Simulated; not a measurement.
## Ho2TeSe2: relaxing a made-up structure

This structure for Ho2TeSe2 is made up. Its elements were placed in a known structure type with a cell scaled to their sizes. What cell does the guess relax to, and how far off was it?

Calculated with an electronic-structure code; DFT, PBEsol, plane-wave PAW, default files, scalar-relativistic, ferromagnetic start, cell and ions relaxed at zero pressure, in the first sound run; inputs show where later runs differ.

In doubt: warnings of the run leave room for a lower electronic state, so energies may not be the lowest and differences between runs may mislead; a part-filled 4f shell, where there is one, can sit in one of many states, so energies may not be the lowest and differences between runs may mislead; derivatives with an open 4f shell can jump between states, which bears on forces and vibrations.

### 1. Starting point

The structure is orthorhombic, space group Immm (No. 71). Conventional cell: a = 4.316 Å, b = 5.577 Å, c = 13.700 Å, α = 90.00°, β = 90.00°, γ = 90.00°. Nearest to Ho lie 4 Se at 2.77 to 2.83 Å and 2 Te at 3.17 Å. Nearest to Te lie 4 Ho at 3.17 Å. Nearest to Se lie 4 Ho at 2.77 to 2.83 Å. Farther neighbours and most contacts between anions are not listed.

As a file:

```cif
data_structure
_symmetry_space_group_name_H-M 'Immm'
_symmetry_Int_Tables_number 71
_cell_length_a 4.3160
_cell_length_b 5.5770
_cell_length_c 13.7000
_cell_angle_alpha 90.000
_cell_angle_beta 90.000
_cell_angle_gamma 90.000
_cell_volume 329.76
loop_
_atom_site_label
_atom_site_type_symbol
_atom_site_symmetry_multiplicity
_atom_site_Wyckoff_symbol
_atom_site_fract_x
_atom_site_fract_y
_atom_site_fract_z
_atom_site_occupancy
Ho1 Ho 4 j 0.00000 0.50000 0.66920 1
Te1 Te 2 a 0.00000 0.00000 0.00000 1
Se1 Se 4 i 0.50000 0.50000 0.79610 1
```

### 2. Relaxing cell and atoms

The guessed cell has no reason to be at equilibrium. It is relaxed with the atoms, within the space group of the guess.

Input file input.yaml:

```yaml
crystal:
  lattice:
    - [-2.158, 2.7885, 6.85]
    - [2.158, -2.7885, 6.85]
    - [2.158, 2.7885, -6.85]
  atoms:
    - { symbol: Ho, position: [0.1692, 0.6692, 0.5], spin: 4.0 }
    - { symbol: Ho, position: [0.8308, 0.3308, 0.5], spin: 4.0 }
    - { symbol: Te, position: [0.0, 0.0, 0.0] }
    - { symbol: Se, position: [0.2961, 0.2961, 0.0] }
    - { symbol: Se, position: [0.7039, 0.7039, 0.0] }
magnetization:
  spin_polarized: true
kpoints:
  mp_grid: { grid: [8, 8, 8] }
scf:
  occupations: { method: fermi_dirac, width: 0.05 }
hamiltonian:
  xc: pbesol
  pseudopotentials: { kind: paw }
relax:
  f_tol: 0.015
  max_steps: 70
  cell: {}
output:
  forces: true
  stress: true
```

Run with:

```bash
> dft run input.yaml --threads 4 --pin off --max-ram 10240MiB --backend cpu --events-out ev --progress --plain --runs-dir out
```

Numbers of over 12 decimals in the logs are rounded to 6 here.

Output:

```text
basis.fft_grid_basis auto: the FFT boxes are laid along the combinations [[1, 0, 1], [0, 1, 1], [0, 0, 1]] of the cell's own vectors, 5.577, 4.316 and 7.704 Å long. The dense box has 40×30×54 points. Along the cell's own vectors, as sized, it would have 54×54×54, 2.43 times as many. Of the 8 symmetry operations that the crystal satisfies within crystal.symmetry.tolerance (time reversal apart; of a slab, those that ke [...]
Engine: dft, x86_64-unknown-linux-gnu
Pseudopotentials: kind: paw
Pseudopotential: Ho, paw, valence charge 21, recommended cutoff 420 eV (normal), Ho.paw
Pseudopotential: Te, paw, valence charge 16, recommended cutoff 420 eV (normal), Te.paw
Pseudopotential: Se, paw, valence charge 16, recommended cutoff 420 eV (normal), Se.paw
Functional definition: PBEsol
  exchange = pbesol_x
  correlation = pbesol_c
Crystal: 5 atoms, lattice volume = 164.882 Å³
Basis set: ecut = 420 eV, 3221 PW (Γ), FFT grids on a1+a3, a2+a3, a3, exchange–correlation on 80×60×108 points (8 copies of the dense FFT grid, shifted against one another)
Bands: 59, of which v1, the nominal top of the filled ones, is band 45 counted from 1 (44 counted from 0)
Symmetry: 8 space group operations
Space group: Immm (ITA 71), of the structure as read, at distance tolerance 5.5e-5 Å
Magnetic group: BNS 71.533 (UNI 631), of the structure as read, at distance tolerance 5.5e-5 Å
k-points: 95 of 512
Non-local potential: Ho, projectors of the file, l = 0: 3, l = 1: 2, l = 2: 2, l = 3: 3
Non-local potential: Te, projectors of the file, l = 0: 2, l = 1: 2, l = 2: 2, l = 3: 2
Non-local potential: Se, projectors of the file, l = 0: 2, l = 1: 2, l = 2: 3, l = 3: 1
PAW form: soft (Blöchl's): semilocal exchange-correlation on the pseudo side does not see the compensation charge
PAW frozen core: Ho, regenerated for the run's functional, and the local potential with it (the file was generated under x = pbe(κ = 0.804, μ = 0.219515), c = pbe(β = 0.066725))
PAW frozen core: Te, regenerated for the run's functional, and the local potential with it (the file was generated under x = pbe(κ = 0.804, μ = 0.219515), c = pbe(β = 0.066725))
PAW frozen core: Se, regenerated for the run's functional, and the local potential with it (the file was generated under x = pbe(κ = 0.804, μ = 0.219515), c = pbe(β = 0.066725))
PAW one-centre angular grid: Ho, 590 points (default); XC on 64 Gauss nodes
PAW one-centre angular grid: Te, 590 points (default); XC on 64 Gauss nodes
PAW one-centre angular grid: Se, 590 points (default); XC on 64 Gauss nodes
Initial density: superposition of atomic densities (chi_scale 0.1, normalization cell, long waves kept (reshape's long-wave potential 0.04 eV rms))
Starting moments: Σ|m| = 8 μB on 2 of 5 sites
Initial wavefunctions: pseudopotential atomic-orbital guess
Functional: x = pbesol(κ = 0.804, μ = 0.123457), c = pbesol(β = 0.046)
SCF iter   1: F=—  HF=-40177.031475 eV  |F-HF|=—  |Δ(HF+E_count)|=         —  Δρ=4.29e-2 (↑3.54e-2 ↓4.29e-2)  dr2=1.95e1  dr2_m=7.72e-2  M=7.351 μB ∫|m|=7.356 μB  β_m=0.30  ethr=3.10e-3  ⟨swp⟩=6.1  Hψ=39194  notcnv=0
Mixer restart at iter 1: flushing history
preconditioner: auto → Kerker (q_TF=auto, 2.466 Å⁻¹)  [metal: Δε(μ)=0.001 eV  Ē_g=5.722 eV  σ=0.050 eV  W_gap=0.00  n_scr=38 (ndim 8)  ℏωp=19.2 eV  f_vac=0.134  D(μ)=35.34/eV (n_scr^D=672)]
spin=Collinear: Kerker preconditioning applied to the charge; magnetization (m = ρ↑ − ρ↓) channel mixes plain (no charge-response kernel on spin).
SCF iter   2: F=—  HF=-40174.958538 eV  |F-HF|=—  |Δ(HF+E_count)|=    2.07e0  Δρ=2.41e-2 (↑2.09e-2 ↓2.41e-2)  dr2=7.07e0  dr2_m=5.61e-2  M=7.539 μB ∫|m|=7.548 μB  β_m=0.45  ethr=3.10e-3  ⟨swp⟩=3.0  Hψ=21580  notcnv=0  defer=567
SCF iter   3: F=—  HF=-40173.512236 eV  |F-HF|=—  |Δ(HF+E_count)|=    1.45e0  Δρ=1.28e-2 (↑1.25e-2 ↓1.28e-2)  dr2=1.95e0  dr2_m=1.69e-2  M=7.571 μB ∫|m|=7.587 μB  β_m=0.46  ethr=3.10e-3  ⟨swp⟩=3.0  Hψ=19914  notcnv=0  defer=612
SCF iter   4: F=—  HF=-40172.921663 eV  |F-HF|=—  |Δ(HF+E_count)|=   5.91e-1  Δρ=1.10e-2 (↑5.33e-3 ↓1.10e-2)  dr2=3.30e-1  dr2_m=2.94e-2  M=7.812 μB ∫|m|=7.835 μB  β_m=0.64  ethr=2.17e-3  ⟨swp⟩=3.1  Hψ=22977  notcnv=0  defer=633
SCF iter   5: F=—  HF=-40173.152846 eV  |F-HF|=—  |Δ(HF+E_count)|=   2.31e-1  Δρ=9.34e-3 (↑2.67e-3 ↓9.34e-3)  dr2=1.95e-1  dr2_m=3.06e-2  M=7.903 μB ∫|m|=7.927 μB  β_m=0.77  ethr=3.67e-4  ⟨swp⟩=2.7  Hψ=23145  notcnv=0  defer=660
SCF iter   6: F=—  HF=-40173.377160 eV  |F-HF|=—  |Δ(HF+E_count)|=         —  Δρ=5.94e-3 (↑1.30e-3 ↓5.94e-3)  dr2=1.14e-1  dr2_m=1.14e-2  M=7.963 μB ∫|m|=7.987 μB  β_m=0.82  ethr=2.17e-4  ⟨swp⟩=3.0  Hψ=22303  notcnv=0  defer=660
Mixer restart at iter 6: flushing history
SCF iter   7: F=—  HF=-40173.433169 eV  |F-HF|=—  |Δ(HF+E_count)|=   5.60e-2  Δρ=3.65e-3 (↑3.65e-3 ↓2.92e-3)  dr2=4.62e-2  dr2_m=3.48e-4  M=7.943 μB ∫|m|=7.965 μB  β_m=0.67  ethr=1.26e-4  ⟨swp⟩=3.1  Hψ=25446  notcnv=0  defer=624
SCF iter   8: F=—  HF=-40173.388821 eV  |F-HF|=—  |Δ(HF+E_count)|=   4.43e-2  Δρ=2.43e-3 (↑7.12e-4 ↓2.43e-3)  dr2=2.73e-2  dr2_m=1.66e-3  M=7.956 μB ∫|m|=7.979 μB  β_m=0.67  ethr=5.13e-5  ⟨swp⟩=3.1  Hψ=24963  notcnv=0  defer=624
SCF iter   9: F=—  HF=-40173.389636 eV  |F-HF|=—  |Δ(HF+E_count)|=   8.15e-4  Δρ=6.57e-4 (↑3.86e-4 ↓6.57e-4)  dr2=4.39e-3  dr2_m=8.21e-5  M=7.953 μB ∫|m|=7.975 μB  β_m=0.83  ethr=3.03e-5  ⟨swp⟩=2.2  Hψ=20385  notcnv=0  defer=623
SCF iter  10: F=—  HF=-40173.390724 eV  |F-HF|=—  |Δ(HF+E_count)|=   1.09e-3  Δρ=2.63e-4 (↑1.60e-4 ↓2.63e-4)  dr2=5.76e-4  dr2_m=1.30e-5  M=7.950 μB ∫|m|=7.972 μB  β_m=0.92  ethr=4.88e-6  ⟨swp⟩=2.2  Hψ=20646  notcnv=0  defer=619
SCF iter  11: F=—  HF=-40173.391196 eV  |F-HF|=—  |Δ(HF+E_count)|=   4.72e-4  Δρ=1.21e-4 (↑9.66e-5 ↓1.21e-4)  dr2=1.72e-4  dr2_m=1.18e-6  M=7.950 μB ∫|m|=7.971 μB  β_m=0.81  ethr=6.40e-7  ⟨swp⟩=2.0  Hψ=19749  notcnv=0  defer=619
SCF iter  12: F=—  HF=-40173.391147 eV  |F-HF|=—  |Δ(HF+E_count)|=   4.98e-5  Δρ=8.23e-5 (↑4.63e-5 ↓8.23e-5)  dr2=5.94e-5  dr2_m=2.26e-6  M=7.949 μB ∫|m|=7.971 μB  β_m=0.91  ethr=1.91e-7  ⟨swp⟩=2.0  Hψ=19756  notcnv=0  defer=619
SCF iter  13: F=—  HF=-40173.391179 eV  |F-HF|=—  |Δ(HF+E_count)|=   3.27e-5  Δρ=4.95e-5 (↑2.61e-5 ↓4.95e-5)  dr2=2.27e-5  dr2_m=5.77e-7  M=7.949 μB ∫|m|=7.971 μB  β_m=0.95  ethr=6.60e-8  ⟨swp⟩=2.5  Hψ=21339  notcnv=0  defer=619
SCF iter  14: F=—  HF=-40173.391201 eV  |F-HF|=—  |Δ(HF+E_count)|=   2.17e-5  Δρ=9.70e-6 (↑8.73e-6 ↓9.70e-6)  dr2=2.01e-6  dr2_m=9.23e-9  M=7.949 μB ∫|m|=7.971 μB  β_m=0.94  ethr=2.52e-8  ⟨swp⟩=2.0  Hψ=18809  notcnv=0  defer=619
[...]
relax step   4: F+E_penalty+E_count = -40173.55869591 eV  Δ(F+E_penalty+E_count) = -1.652e-3 eV  max|allowed force component| = 9.606e-3 eV/Å  Δτ_max = 0.0016 Å  P = +0.050 GPa  Ω = 153.132 Å³  energy of the carried Pulay correction = +1.645e-3 eV  (9 SCF iters, dr2 threshold 5.00e-7 eV, accepted)
[...]
relax step   5: F+E_penalty+E_count = -40173.55878173 eV  Δ(F+E_penalty+E_count) = -8.582e-5 eV  max|allowed force component| = 1.915e-3 eV/Å  Δτ_max = 0.0046 Å  P = +0.007 GPa  Ω = 153.129 Å³  energy of the carried Pulay correction = +1.646e-3 eV  (10 SCF iters, dr2 threshold 2.74e-8 eV, accepted)
Basis set: ecut = 420 eV, 2987 PW (Γ), FFT grids on a1+a3, a2+a3, a3, exchange–correlation on 80×60×100 points (8 copies of the dense FFT grid, shifted against one another)
Initial wavefunctions: pseudopotential atomic-orbital guess (no wavefunctions were taken with the density)
iter 1 solved again at ethr=1.26e-7 eV; its pass at ethr=3.10e-3 eV (dr2=1.13e-4 eV) is discarded
SCF iter   1: F=—  HF=-40173.557281 eV  |F-HF|=—  |Δ(HF+E_count)|=         —  Δρ=3.56e-5 (↑3.56e-5 ↓3.46e-5)  dr2=1.27e-6  dr2_m=3.75e-7  M=7.909 μB ∫|m|=7.929 μB  β_m=0.65  ethr=1.26e-7  ⟨swp⟩=4.0  Hψ=75442  notcnv=0
preconditioner: auto → Kerker (q_TF=auto, 2.497 Å⁻¹)  [metal: Δε(μ)=0.015 eV  Ē_g=10.757 eV  σ=0.050 eV  W_gap=0.07  n_scr=38 (ndim 8)  ℏωp=22.5 eV  f_vac=0.127  D(μ)=2.33/eV (n_scr^D=10)]
spin=Collinear: Kerker preconditioning applied to the charge; magnetization (m = ρ↑ − ρ↓) channel mixes plain (no charge-response kernel on spin).
SCF iter   2: F=—  HF=-40173.557282 eV  |F-HF|=—  |Δ(HF+E_count)|=   8.18e-7  Δρ=2.90e-5 (↑2.16e-5 ↓2.90e-5)  dr2=2.28e-6  dr2_m=8.14e-8  M=7.909 μB ∫|m|=7.929 μB  β_m=0.53  ethr=1.42e-9  ⟨swp⟩=2.4  Hψ=21309  notcnv=0
SCF iter   3: F=—  HF=-40173.557282 eV  |F-HF|=—  |Δ(HF+E_count)|=   4.35e-8  Δρ=7.93e-6 (↑7.93e-6 ↓6.28e-6)  dr2=7.66e-8  dr2_m=1.59e-8  M=7.909 μB ∫|m|=7.929 μB  β_m=0.51  ethr=1.42e-9  ⟨swp⟩=2.1  Hψ=19262  notcnv=0
SCF iter   4: F=—  HF=-40173.557282 eV  |F-HF|=—  |Δ(HF+E_count)|=   1.75e-7  Δρ=3.71e-6 (↑3.31e-6 ↓3.71e-6)  dr2=9.72e-8  dr2_m=4.30e-10  M=7.909 μB ∫|m|=7.929 μB  β_m=0.54  ethr=8.51e-11  ⟨swp⟩=3.0  Hψ=21460  notcnv=0
SCF iter   5: F=—  HF=-40173.557282 eV  |F-HF|=—  |Δ(HF+E_count)|=   2.64e-8  Δρ=1.63e-6 (↑1.05e-6 ↓1.63e-6)  dr2=1.41e-8  dr2_m=1.19e-9  M=7.909 μB ∫|m|=7.929 μB  β_m=0.77  ethr=8.51e-11  ⟨swp⟩=2.0  Hψ=18359  notcnv=0
SCF iter   6: F=—  HF=-40173.557282 eV  |F-HF|=—  |Δ(HF+E_count)|=   2.13e-8  Δρ=2.25e-6 (↑4.67e-7 ↓2.25e-6)  dr2=7.09e-9  dr2_m=1.84e-9  M=7.909 μB ∫|m|=7.929 μB  β_m=0.88  ethr=1.57e-11  ⟨swp⟩=2.0  Hψ=19696  notcnv=0
SCF iter   7: F=—  HF=-40173.557282 eV  |F-HF|=—  |Δ(HF+E_count)|=   1.95e-8  Δρ=1.31e-6 (↑2.32e-7 ↓1.31e-6)  dr2=3.03e-9  dr2_m=6.58e-10  M=7.909 μB ∫|m|=7.929 μB  β_m=0.94  ethr=7.88e-12  ⟨swp⟩=2.0  Hψ=19758  notcnv=0
SCF iter   8: F=—  HF=-40173.557282 eV  |F-HF|=—  |Δ(HF+E_count)|=   2.75e-9  Δρ=3.97e-7 (↑8.93e-8 ↓3.97e-7)  dr2=3.14e-10  dr2_m=5.56e-11  M=7.909 μB ∫|m|=7.929 μB  β_m=0.97  ethr=3.37e-12  ⟨swp⟩=2.0  Hψ=18854  notcnv=0
SCF iter   9: F=—  HF=-40173.557282 eV  |F-HF|=—  |Δ(HF+E_count)|=  3.93e-10  Δρ=5.81e-8 (↑3.78e-8 ↓5.81e-8)  dr2=1.55e-11  dr2_m=4.72e-13  M=7.909 μB ∫|m|=7.929 μB  β_m=0.99  ethr=1.00e-12  ⟨swp⟩=2.0  Hψ=18806  notcnv=0
SCF iter  10: F=-40173.557282 eV  HF=-40173.557282 eV  |F-HF|=1.46e-11  |Δ(HF+E_count)|=  1.46e-11  Δρ=1.07e-7 (↑1.58e-8 ↓1.07e-7)  dr2=1.93e-11  dr2_m=3.71e-12  M=7.909 μB ∫|m|=7.929 μB  ethr=1.00e-12  ⟨swp⟩=3.3  Hψ=39987  notcnv=0
SCF 6 converged in 10 iterations: F = -40173.557282 eV  dr2 = 1.93e-11
relax step   6: F+E_penalty+E_count = -40173.55728180 eV  Δ(F+E_penalty+E_count) = +1.500e-3 eV  max|allowed force component| = 1.957e-3 eV/Å  Δτ_max = 0.0000 Å  P = +0.004 GPa  Ω = 153.129 Å³  stress off target by 7.55e-3 GPa  SCF on the basis re-selected at this cell (its energy is not comparable with the rows above)  (10 SCF iters)
basis re-selected at this cell: Δ(F+E_penalty+E_count) = +1.500e-3 eV, ΔP = -0.003 GPa vs the last step (what re-selecting the basis moved, of the pressure what is left beyond the Pulay correction that the steps carried, after the strain that the cell walked since its last selection, with what the two solves' SCF thresholds leave and, on support functions, any second-order correction that the steps lacked; it is no measure of the basis error at this ecutwfc). The dense FFT grid was sized anew with the basis: this SCF ran on 40×30×50 points, the steps before it on 40×30×54, so part of this shift can come from that change (see relax.cell in the input reference). [rest of the remark cut]
WARN: an SCF from antiferromagnetic starting moments (-4.00, 4.00, 0.00, 0.00, 0.00 Bohr magnetons, atom by atom) was not made, by what the run has read of turns of its moments that order reads lower: the deck asks for what bars it, or types moments that do (magnetization.spin_polarized, in the input reference, names some of the keys), or the run goes by scf.lower_state_search: light, the default, which as a rule tries one only behind a close that has lost an order of both signs, or on which an open d or half-filled 4f shell of a PAW file has lost a moment that was set nearer to Hund's than to what is left; [rest of the remark cut]
SCF converged after 10 iterations
Magnetization: 7.9089 μB (48.9544 up, 41.0456 down)
Absolute magnetization: 7.9104 μB (∫|ρ↑−ρ↓|, with the PAW one-centre terms)
Spin contamination: 0.0301 ħ² per cell (⟨S²⟩ above its minimum at these occupations)
Per-site moments (μB) at R_I (Å): [(3.738708, 1.156770), (3.738708, 1.156770), (0.099239, 1.251578), (0.061604, 1.156770), (0.061604, 1.156770)]
Free energy (F): -40173.557282 eV
Harris-Foulkes:  -40173.557282 eV  (|F-HF|=1.46e-11)
Internal energy: -40173.531054 eV  (E = F + TS)
E sigma→0 (E₀):  -40173.544168 eV
Entropy (-TS):   -0.026228 eV (-5.246 meV/atom)
Fermi energy:    8.246880 eV
--- Per-component energies (eV) ---
  E_band       = -1143.943822
  E_kinetic    = 1167.339575
  E_local      = -15945.748363  (includes V_loc(G=0)·N_el)
  E_nonlocal   = -247.956845
  E_hartree    = 7494.030721
  E_xc         = -721.174043
  E_vxc        = -751.995947  (∫ρ·V_xc dr)
  E_paw        = -22097.511069  (= ΣΔE_a)
  E_vpaw       = -353.641939  (= ΣTr[D̂ρ^β])
  E_aug_tail   = -0.001332  (compensation charges beyond the density's cutoff)
  E_ewald      = -9826.683595
  E_core_change = 4.173897  (= ΣΔE_core)
  E_smearing   = -0.026228  (= −TS)
  E_closure    = 0.000000  (closes the sum)
  Σ components = -40173.557282   (vs F -40173.557282, Δ=0.00e0)
--- Forces (eV/Å), atoms counted from 1 ---
  atom   1  Ho     0.00000000     0.00000000    -0.00080655
  atom   2  Ho     0.00000000     0.00000000     0.00080655
  atom   3  Te     0.00000000     0.00000000     0.00000000
  atom   4  Se     0.00000000     0.00000000     0.00195708
  atom   5  Se     0.00000000     0.00000000    -0.00195708
  max |Σ_I F_I| component: 0.00e0 eV/Å
--- Stress (GPa, compression-positive) ---
        0.007546       0.000000       0.000000
        0.000000       0.006323       0.000000
        0.000000       0.000000      -0.001768
  P = ⅓ Tr σ = 0.0040 GPa (0.040 kbar)
--- Relaxed structure (5 steps of the walk, 5 accepted, 1 SCFs on fresh bases) ---
  F+E_penalty+E_count = -40173.55728180 eV   max|allowed force component| = 1.957e-3 eV/Å   (the final SCF, on the basis selected at the relaxed cell)
  cell:  # Å, volume = 153.1295 Å³
    - [-2.096732, 2.791484, 6.540647]
    - [2.096732, -2.791484, 6.540647]
    - [2.096732, 2.791484, -6.540647]
  atoms:
    - { symbol: Ho, position: [0.167651, 0.667651, 0.500000] }
    - { symbol: Ho, position: [0.832349, 0.332349, 0.5] }
    - { symbol: Te, position: [0, 0, 0] }
    - { symbol: Se, position: [0.311884, 0.311884, 2.7923958961778206e-19] }
    - { symbol: Se, position: [0.688116, 0.688116, -6.285252456100698e-18] }
```

Wall time 2.9 min (4 threads of Intel Xeon Platinum 8488C (Sapphire Rapids), shared host); peak memory 1.6 GiB; 11 min of CPU time.

Relaxation path:

```tsv
step	energy less that of the first step (eV)	largest force component (eV/Å)	pressure (GPa)	volume (Å³)
1	0.0000	0.6792	-1.17	164.88
2	-0.1382	0.4187	-0.56	155.14
3	-0.1658	0.0372	-0.14	153.72
4	-0.1675	0.0096	0.05	153.13
5	-0.1676	0.0019	0.01	153.13
6*	-0.1661	0.0020	0.00	153.13
```

Relaxation steps marked * repeat the geometry before them on a plane-wave basis chosen anew for their cell, so energy and pressure can jump there.

The run keeps the 8 symmetry operations that it works with, so distortions that break them were not tested.

```tsv
conventional cell, symmetrised	before	after	change
a (Å)	4.316	4.193	-2.8 %
b (Å)	5.577	5.583	+0.1 %
c (Å)	13.700	13.081	-4.5 %
volume (Å³/atom)	32.98	30.63	-7.1 %
```

The atoms that moved most (Å, as changes of fractional coordinates times the final cell):

```tsv
atom	dx	dy	dz	length
Se4	0.000	0.000	0.206	0.206
Se5	0.000	0.000	-0.206	0.206
Ho1	0.000	0.000	-0.020	0.020
Ho2	0.000	0.000	0.020	0.020
```

Final coordinates:

```cif
data_structure
_symmetry_space_group_name_H-M 'P 1'
_symmetry_Int_Tables_number 1
_cell_length_a 7.4141
_cell_length_b 7.4141
_cell_length_c 7.4141
_cell_angle_alpha 147.145
_cell_angle_beta 135.765
_cell_angle_gamma 56.184
_cell_volume 153.13
loop_
_atom_site_label
_atom_site_type_symbol
_atom_site_fract_x
_atom_site_fract_y
_atom_site_fract_z
_atom_site_occupancy
Ho1 Ho 0.16765 0.66765 0.50000 1
Ho2 Ho 0.83235 0.33235 0.50000 1
Te3 Te 0.00000 0.00000 0.00000 1
Se4 Se 0.31188 0.31188 0.00000 1
Se5 Se 0.68812 0.68812 0.00000 1
```

Numbers from this step:

```
free energy             : -40173.5573 eV
energy at zero smearing : -40173.5442 eV
smearing term TS        : 0.02623 eV
Fermi energy            : 8.247 eV
magnetization           : 7.909 μB
absolute magnetization  : 7.910 μB
site moments            : 3.739, 3.739, 0.09924, 0.06160, 0.06160 μB
electrons               : 90
symmetry operations     : 8
pressure                : 0.004033 GPa
```

Site moment by atom:

```tsv
atom	site moment (μB)
Ho1	3.74
Ho2	3.74
Te3	0.10
Se4	0.06
Se5	0.06
```

Shortest distances by pair of elements, guess and relaxed (not always the same contact):

```tsv
pair	guess (Å)	relaxed (Å)
Ho–Se	2.771	2.804
Ho–Te	3.167	3.034
Se–Se	3.745	3.848
Se–Te	4.057	4.080
Ho–Ho	4.163	4.102
```

The relaxation ends with a largest force component of 0.0020 eV/Å and a pressure of 0.00 GPa.

(Continued in part 2 of 2.)

[Logs are printed without paths, hosts, clocks, repeated set-up lines and the standing remarks that a program may print on its own settings, such as how far it seeks lower states.]

[Hosts, paths, dates, database ids (printed as entryN), source tags and the programs' standing remarks are cut or masked in the printed files.]
